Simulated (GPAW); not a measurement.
CsI (honeycomb monolayer), treated twice.

The cell holds 2 atoms: 1 Cs and 1 I. Its edges and angles: a = 6.186 Å, b = 6.186 Å, c = 11.400 Å, α = 90.0°, β = 90.0°, γ = 120.0°. Vacuum lies along c.

```
Cs I
1.0
     6.18569    0.00000    0.00000
    -3.09285    5.35697    0.00000
     0.00000    0.00000   11.40000
Cs I
1 1
Direct
  0.33333 0.66667 0.49882
  0.66667 0.33333 0.50116
```

The structure was relaxed with LDA. The runs that relaxed it are not among those shown. Spin-orbit coupling is left out unless a run names it.

The first (GPAW, one-shot HSE06 on LDA, PAW, 3×3×1 mesh, static) moved the gap on the mesh from 3.90 eV to 4.79 eV.

Question: What gap does the second give (GPAW, G0W0 on LDA, PAW, 3×3×1 mesh, 185 bands, screening to 36 eV, full frequency, Hilbert transform)?

6.69 eV, that is +1.90 eV from the first. The hybrid holds a fixed share of exchange, while G0W0 computes the screening of this system.

These stock PAW sets were not made for GW; the filled d or f shell of I lies in the frozen core, which bears on start and correction.

In the G0W0 run levels were corrected at 2 k points alone, so a gap called «on the mesh» is the least over those, and an edge elsewhere would be missed.

Measured cost of this study's runs, whether or not they are used above (GPAW, CsI, 2 atoms, cutoff 450 eV), all on 4 MPI ranks of Arm Neoverse V1, shared host:

| run | level | k-mesh | bands | screening cutoff | frequencies | wall time |
| --- | --- | --- | --- | --- | --- | --- |
| SCF | LDA | 6×6×1 | – | – | – | 10 s |
| states at fixed density | LDA | 3×3×1 | 408 | – | – | 3.1 min |
| G0W0 | LDA | 3×3×1 | 185 | 36 eV | full frequency | 24 s |
| hybrid levels | HSE06 on LDA | 3×3×1 | – | – | – | 3 s |

Each time is that of one step. Some steps read the files of earlier runs, which need not all be listed here.

[Paths, hosts, dates, memory and timing lines, banners, echoed tables and standing remarks are left out of the program output.]

[Logs are printed without paths, hosts, clocks, repeated set-up lines and the standing remarks that a program may print on its own settings, such as how far it seeks lower states.]

[Runs of the session that timed out or met a known fault of the program may be left out.]

[Hosts, paths, dates, database ids (printed as entryN), source tags and the programs' standing remarks are cut or masked in the printed files.]
